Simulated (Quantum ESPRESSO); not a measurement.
# AlGa3N4 (ordered alloy, x = 0.75, cubic ordering, run in its primitive cell, cell built by hand): band edges, effective masses and transport

How do electrons and holes move in AlGa3N4 (ordered alloy, x = 0.75, cubic ordering, run in its primitive cell, cell built by hand)? Find the band edges, their curvature and the transport coefficients against doping.

Calculated with Quantum ESPRESSO 7.5; DFT PBEsol, scalar-relativistic, plane waves, GBRV ultrasoft pseudopotentials.

The structure was built from a prototype and need not be the compound's stable phase.

## (1) Set-up

The structure is cubic, space group P-43m (No. 215). The conventional cell has a = 4.470 Å, b = 4.470 Å, c = 4.470 Å, α = 90.00°, β = 90.00°, γ = 90.00°. Nearest to Ga lie 4 N at 1.94 Å. Al has 4 N at 1.94 Å nearest. N has 3 Ga at 1.94 Å and 1 Al at 1.94 Å nearest. Farther neighbours and most contacts between anions are not listed.

## (2) A first look on a coarse mesh

A coarse mesh with broad smearing shows cheaply whether there is a gap and how far the cell is from rest. The later settings follow from it.

probe.in reads:

```
&CONTROL
  calculation = 'scf'
  prefix      = 'x'
  outdir      = './tmp'
  pseudo_dir  = './pseudo'
  tprnfor     = .true.
  tstress     = .true.
  verbosity   = 'high'
/
&SYSTEM
  ibrav       = 0
  nat         = 8
  ntyp        = 3
  ecutwfc     = 45.0
  ecutrho     = 270.0
  occupations = 'smearing'
  smearing    = 'gaussian'
  degauss     = 0.01
/
&ELECTRONS
  conv_thr         = 1.0d-07
  mixing_beta      = 0.7
  electron_maxstep = 100
/
ATOMIC_SPECIES
 Ga     69.7230  Ga.upf
 Al     26.9815  Al.upf
 N      14.0070  N.upf
CELL_PARAMETERS angstrom
     4.470000000    0.000000000    0.000000000
     0.000000000    4.470000000    0.000000000
     0.000000000    0.000000000    4.470000000
ATOMIC_POSITIONS crystal
 Ga     0.000000000   0.000000000   0.500000000
 Ga     0.000000000   0.500000000   0.000000000
 Ga     0.500000000   0.000000000   0.000000000
 Al     0.500000000   0.500000000   0.500000000
 N      0.250000000   0.250000000   0.750000000
 N      0.250000000   0.750000000   0.250000000
 N      0.750000000   0.250000000   0.250000000
 N      0.750000000   0.750000000   0.750000000
K_POINTS automatic
 4 4 4 0 0 0
```

Launch:

```console
$ OMP_NUM_THREADS=1 mpirun -n 4 pw.x -nk 4 -in probe.in > probe.out
```

The log of the run:

```text
Program PWSCF v.7.5

     This program is part of the open-source Quantum ESPRESSO suite
     for quantum simulation of materials; please cite
         "P. Giannozzi et al., J. Phys.:Condens. Matter 21 395502 (2009);
         "P. Giannozzi et al., J. Phys.:Condens. Matter 29 465901 (2017);
         "P. Giannozzi et al., J. Chem. Phys. 152 154105 (2020);
     in publications or presentations arising from this work. More details at

     Message from routine setup:
     using ibrav=0 with symmetry is DISCOURAGED, use correct ibrav instead

     G-vector sticks info
     --------------------
     sticks:   dense  smooth     PW     G-vecs:    dense   smooth      PW
     Sum        1533    1033    301                45025    24573    3959

     Using Slab Decomposition

     bravais-lattice index     =            0
     lattice parameter (alat)  =       8.4471  a.u.
     unit-cell volume          =     602.7250 (a.u.)^3
     number of atoms/cell      =            8
     number of atomic types    =            3
     number of electrons       =        80.00
     number of Kohn-Sham states=           48
     kinetic-energy cutoff     =      45.0000  Ry
     charge density cutoff     =     270.0000  Ry
     scf convergence threshold =      1.0E-07
     mixing beta               =       0.7000
     number of iterations used =            8  plain     mixing
     Exchange-correlation= SLA  PW   PSX  PSC
                           (   1   4  10   8   0   0   0)

     celldm(1)=   8.447076  celldm(2)=   0.000000  celldm(3)=   0.000000
     celldm(4)=   0.000000  celldm(5)=   0.000000  celldm(6)=   0.000000

     crystal axes: (cart. coord. in units of alat)
               a(1) = (   1.000000   0.000000   0.000000 )
               a(2) = (   0.000000   1.000000   0.000000 )
               a(3) = (   0.000000   0.000000   1.000000 )

     reciprocal axes: (cart. coord. in units 2 pi/alat)
               b(1) = (  1.000000  0.000000  0.000000 )
               b(2) = (  0.000000  1.000000  0.000000 )
               b(3) = (  0.000000  0.000000  1.000000 )

     PseudoPot. # 1 for Ga read from file:
     ./pseudo/Ga.upf
     Pseudo is Ultrasoft + core correction, Zval = 19.0
     Using radial grid of  871 points,  6 beta functions with:
                l(1) =   0
                l(2) =   0
                l(3) =   1
                l(4) =   1
                l(5) =   2
                l(6) =   2
     Q(r) pseudized with  8 coefficients,  rinner =    1.250   1.250   1.250
                                                       1.250   1.250

     PseudoPot. # 2 for Al read from file:
     ./pseudo/Al.upf
     Pseudo is Ultrasoft + core correction, Zval =  3.0
     Using radial grid of  893 points,  3 beta functions with:
                l(1) =   0
                l(2) =   1
                l(3) =   2
     Q(r) pseudized with  8 coefficients,  rinner =    0.900   0.900   0.900
                                                       0.900   0.900

     PseudoPot. # 3 for N  read from file:
     ./pseudo/N.upf
     Pseudo is Ultrasoft + core correction, Zval =  5.0
     Using radial grid of  729 points,  4 beta functions with:
                l(1) =   0
                l(2) =   0
                l(3) =   1
                l(4) =   1
     Q(r) pseudized with  8 coefficients,  rinner =    0.900   0.900   0.900

     atomic species   valence    mass     pseudopotential
     Ga               19.00    69.72300     Ga( 1.00)
     Al                3.00    26.98150     Al( 1.00)
     N                 5.00    14.00700     N ( 1.00)

     24 Sym. Ops. (no inversion) found

                                    s                        frac. trans.

      isym =  1     identity

 cryst.   s( 1) = (     1          0          0      )
                  (     0          1          0      )
                  (     0          0          1      )

 cart.    s( 1) = (  1.0000000  0.0000000  0.0000000 )
                  (  0.0000000  1.0000000  0.0000000 )
                  (  0.0000000  0.0000000  1.0000000 )

      isym =  2     180 deg rotation - cart. axis [0,0,1]

 cryst.   s( 2) = (    -1          0          0      )
                  (     0         -1          0      )
                  (     0          0          1      )

 cart.    s( 2) = ( -1.0000000  0.0000000  0.0000000 )
                  (  0.0000000 -1.0000000  0.0000000 )
                  (  0.0000000  0.0000000  1.0000000 )

      isym =  3     180 deg rotation - cart. axis [0,1,0]

 cryst.   s( 3) = (    -1          0          0      )
                  (     0          1          0      )
                  (     0          0         -1      )

 cart.    s( 3) = ( -1.0000000  0.0000000  0.0000000 )
                  (  0.0000000  1.0000000  0.0000000 )
                  (  0.0000000  0.0000000 -1.0000000 )

      isym =  4     180 deg rotation - cart. axis [1,0,0]

 cryst.   s( 4) = (     1          0          0      )
                  (     0         -1          0      )
                  (     0          0         -1      )

 cart.    s( 4) = (  1.0000000  0.0000000  0.0000000 )
                  (  0.0000000 -1.0000000  0.0000000 )
                  (  0.0000000  0.0000000 -1.0000000 )

      isym =  5     120 deg rotation - cart. axis [-1,-1,-1]

 cryst.   s( 5) = (     0          0          1      )
[...]
cart.    s( 5) = (  0.0000000  1.0000000  0.0000000 )
[...]
isym =  6     120 deg rotation - cart. axis [-1,1,1]

 cryst.   s( 6) = (     0          0         -1      )
[...]
cart.    s( 6) = (  0.0000000 -1.0000000  0.0000000 )
[...]
isym =  7     120 deg rotation - cart. axis [1,1,-1]

 cryst.   s( 7) = (     0          0         -1      )
[...]
cart.    s( 7) = (  0.0000000  1.0000000  0.0000000 )
[...]
isym =  8     120 deg rotation - cart. axis [1,-1,1]

 cryst.   s( 8) = (     0          0          1      )
[...]
cart.    s( 8) = (  0.0000000 -1.0000000  0.0000000 )
[...]
isym =  9     120 deg rotation - cart. axis [1,1,1]

 cryst.   s( 9) = (     0          1          0      )
[...]
cart.    s( 9) = (  0.0000000  0.0000000  1.0000000 )
[...]
isym = 10     120 deg rotation - cart. axis [-1,1,-1]

 cryst.   s(10) = (     0         -1          0      )
[...]
cart.    s(10) = (  0.0000000  0.0000000  1.0000000 )
[...]
isym = 11     120 deg rotation - cart. axis [1,-1,-1]

[...]
1.0000   1.0000   1.0000   1.0000   1.0000   1.0000   1.0000   1.0000
     1.0000   1.0000   1.0000   1.0000   1.0000   1.0000   1.0000   1.0000
     1.0000   1.0000   1.0000   1.0000   1.0000   1.0000   1.0000   1.0000
     0.0000   0.0000   0.0000   0.0000   0.0000   0.0000   0.0000   0.0000

          k = 0.0000 0.0000 0.2500 (  3054 PWs)   bands (ev):

   -82.4346 -82.4342 -82.4342 -82.4342 -82.4342 -82.4341 -82.4327 -82.4323
   -82.4323  -5.6539  -4.7009  -4.6070  -4.6070  -3.2622  -3.2622  -3.2600
    -3.2232  -3.1668  -3.1566  -3.1108  -3.1108  -3.0418  -3.0147  -2.9880
    -2.9647  -2.1252  -1.4130  -1.4130   3.8925   4.2546   5.0903   6.6888
[...]
occupation numbers
[...]
k = 0.0000 0.0000-0.5000 (  3082 PWs)   bands (ev):

[...]
occupation numbers
[...]
k = 0.0000 0.2500 0.2500 (  3063 PWs)   bands (ev):

[...]
occupation numbers
[...]
k = 0.0000 0.2500-0.5000 (  3090 PWs)   bands (ev):

[...]
occupation numbers
[...]
k = 0.0000-0.5000-0.5000 (  3048 PWs)   bands (ev):

[...]
occupation numbers
[...]
k = 0.2500 0.2500 0.2500 (  3082 PWs)   bands (ev):

[...]
occupation numbers
[...]
k = 0.2500 0.2500-0.5000 (  3078 PWs)   bands (ev):

[...]
occupation numbers
[...]
k = 0.2500-0.5000-0.5000 (  3072 PWs)   bands (ev):

[...]
occupation numbers
[...]
k =-0.5000-0.5000-0.5000 (  3112 PWs)   bands (ev):

[...]
8.8964   8.8964   8.8964   8.9771   8.9771   9.1119   9.1119   9.1119
    14.7711  14.7711  14.7711  16.0084  18.6732  18.6732  18.6732  18.9512

     occupation numbers
     1.0000   1.0000   1.0000   1.0000   1.0000   1.0000   1.0000   1.0000
     1.0000   1.0000   1.0000   1.0000   1.0000   1.0000   1.0000   1.0000
     1.0000   1.0000   1.0000   1.0000   1.0000   1.0000   1.0000   1.0000
     1.0000   1.0000   1.0000   1.0000   1.0000   1.0000   1.0000   1.0000
     1.0000   1.0000   1.0000   1.0000   1.0000   1.0000   1.0000   1.0000
     0.0000   0.0000   0.0000   0.0000   0.0000   0.0000   0.0000   0.0000

     the Fermi energy is    11.1914 ev

!    total energy              =   -1332.46841176 Ry
     estimated scf accuracy    <          4.8E-09 Ry
     smearing contrib. (-TS)   =      -0.00000000 Ry
     internal energy E=F+TS    =   -1332.46841176 Ry

     The total energy is F=E-TS. E is the sum of the following terms:
     one-electron contribution =   -1106.03035551 Ry
     hartree contribution      =     594.75232596 Ry
     xc contribution           =    -170.20289455 Ry
     ewald contribution        =    -650.98748766 Ry

     convergence has been achieved in  10 iterations

     Forces acting on atoms (cartesian axes, Ry/au):

     atom    1 type  1   force =     0.00000000    0.00000000    0.00000000
     atom    2 type  1   force =     0.00000000    0.00000000    0.00000000
     atom    3 type  1   force =     0.00000000    0.00000000    0.00000000
     atom    4 type  2   force =     0.00000000    0.00000000    0.00000000
     atom    5 type  3   force =     0.02070723    0.02070723   -0.02070723
     atom    6 type  3   force =     0.02070723   -0.02070723    0.02070723
     atom    7 type  3   force =    -0.02070723    0.02070723    0.02070723
     atom    8 type  3   force =    -0.02070723   -0.02070723   -0.02070723
     The non-local contrib.  to forces
     atom    1 type  1   force =     0.00000000    0.00000000    0.00000000
     atom    2 type  1   force =     0.00000000    0.00000000    0.00000000
     atom    3 type  1   force =     0.00000000    0.00000000    0.00000000
     atom    4 type  2   force =     0.00000000    0.00000000    0.00000000
     atom    5 type  3   force =    -0.04086364   -0.04086364    0.04086364
     atom    6 type  3   force =    -0.04086364    0.04086364   -0.04086364
     atom    7 type  3   force =     0.04086364   -0.04086364   -0.04086364
     atom    8 type  3   force =     0.04086364    0.04086364    0.04086364
     The ionic contribution  to forces
[...]
The local contribution  to forces
[...]
The core correction contribution to forces
[...]
The Hubbard contrib.    to forces
[...]
The SCF correction term to forces
     atom    1 type  1   force =    -0.00000000   -0.00000000    0.00000000
     atom    2 type  1   force =    -0.00000000    0.00000000   -0.00000000
     atom    3 type  1   force =     0.00000000   -0.00000000    0.00000000
     atom    4 type  2   force =    -0.00000000   -0.00000000    0.00000000
     atom    5 type  3   force =    -0.00000604   -0.00000604    0.00000604
     atom    6 type  3   force =    -0.00000604    0.00000604   -0.00000604
     atom    7 type  3   force =     0.00000604   -0.00000604   -0.00000604
     atom    8 type  3   force =     0.00000604    0.00000604    0.00000604

     Total force =     0.071732     Total SCF correction =     0.000021

     Computing stress (Cartesian axis) and pressure

          total   stress  (Ry/bohr**3)                   (kbar)     P=       -3.10
  -0.00002110   0.00000000   0.00000000           -3.10        0.00        0.00
   0.00000000  -0.00002110   0.00000000            0.00       -3.10        0.00
   0.00000000   0.00000000  -0.00002110            0.00        0.00       -3.10

     kinetic stress (kbar)  18572.36      0.00      0.00
                                0.00  18572.36      0.00
                                0.00      0.00  18572.36

     local   stress (kbar) -10553.66     -0.00     -0.00
                               -0.00 -10553.66     -0.00
                               -0.00     -0.00 -10553.66

     nonloc. stress (kbar)   8206.05      0.00      0.00
                                0.00   8206.05      0.00
                                0.00      0.00   8206.05

     hartree stress (kbar)  48386.41      0.00      0.00
                                0.00  48386.41      0.00
                                0.00      0.00  48386.41

     exc-cor stress (kbar)  -4968.62     -0.00     -0.00
                               -0.00  -4968.62      0.00
                               -0.00      0.00  -4968.62

     corecor stress (kbar)  -6684.19     -0.00      0.00
                               -0.00  -6684.19      0.00
                                0.00      0.00  -6684.19

     ewald   stress (kbar) -52961.45     -0.00     -0.00
                               -0.00 -52961.45     -0.00
                               -0.00     -0.00 -52961.45

     hubbard stress (kbar)      0.00      0.00      0.00
                                0.00      0.00      0.00
                                0.00      0.00      0.00

     DFT-D   stress (kbar)      0.00      0.00      0.00
[...]
XDM     stress (kbar)      0.00      0.00      0.00
[...]
dft-nl  stress (kbar)      0.00      0.00      0.00
                                0.00      0.00      0.00
                                0.00      0.00      0.00

     TS-vdW  stress (kbar)      0.00      0.00      0.00
                                0.00      0.00      0.00
                                0.00      0.00      0.00

     MDB     stress (kbar)      0.00      0.00      0.00
                                0.00      0.00      0.00
                                0.00      0.00      0.00

     3D-RISM stress (kbar)      0.00      0.00      0.00
                                0.00      0.00      0.00
                                0.00      0.00      0.00

     Writing all to output data dir ./tmp/x.save/ :
     XML data file, charge density, pseudopotentials, collected wavefunctions

   JOB DONE.
```

Run time: 9.7 s. Hardware: 4 MPI ranks of Arm Neoverse V2, shared host; peak memory 0.11 GiB.

A gap read on the k-mesh alone can miss the band edges.

This step gave:

* free energy: -18129.1563 eV
* energy per atom: -2266.1445 eV
* volume per atom: 11.16 Å³
* pressure: -0.31 GPa
* gap on the ground-state mesh: 2.254 eV

Force by atom:

| atom | x (eV/Å) | y (eV/Å) | z (eV/Å) | size |
| --- | --- | --- | --- | --- |
| Ga1 | 0.000 | 0.000 | 0.000 | 0.000 |
| Ga2 | 0.000 | 0.000 | 0.000 | 0.000 |
| Ga3 | 0.000 | 0.000 | 0.000 | 0.000 |
| Al4 | 0.000 | 0.000 | 0.000 | 0.000 |
| N5 | 0.532 | 0.532 | -0.532 | 0.922 |
| N6 | 0.532 | -0.532 | 0.532 | 0.922 |
| N7 | -0.532 | 0.532 | 0.532 | 0.922 |
| N8 | -0.532 | -0.532 | -0.532 | 0.922 |

The cell starts near rest (-0.3 GPa), and the mesh shows a gap of 2.25 eV.

(Continued in part 2 of 7.)

[Launcher and loader lines and one remark on files are left out of these logs.]

[Logs are printed without paths, hosts, clocks, repeated set-up lines and the standing remarks that a program may print on its own settings, such as how far it seeks lower states.]

[Hosts, paths, dates, database ids (printed as entryN), source tags and the programs' standing remarks are cut or masked in the printed files.]
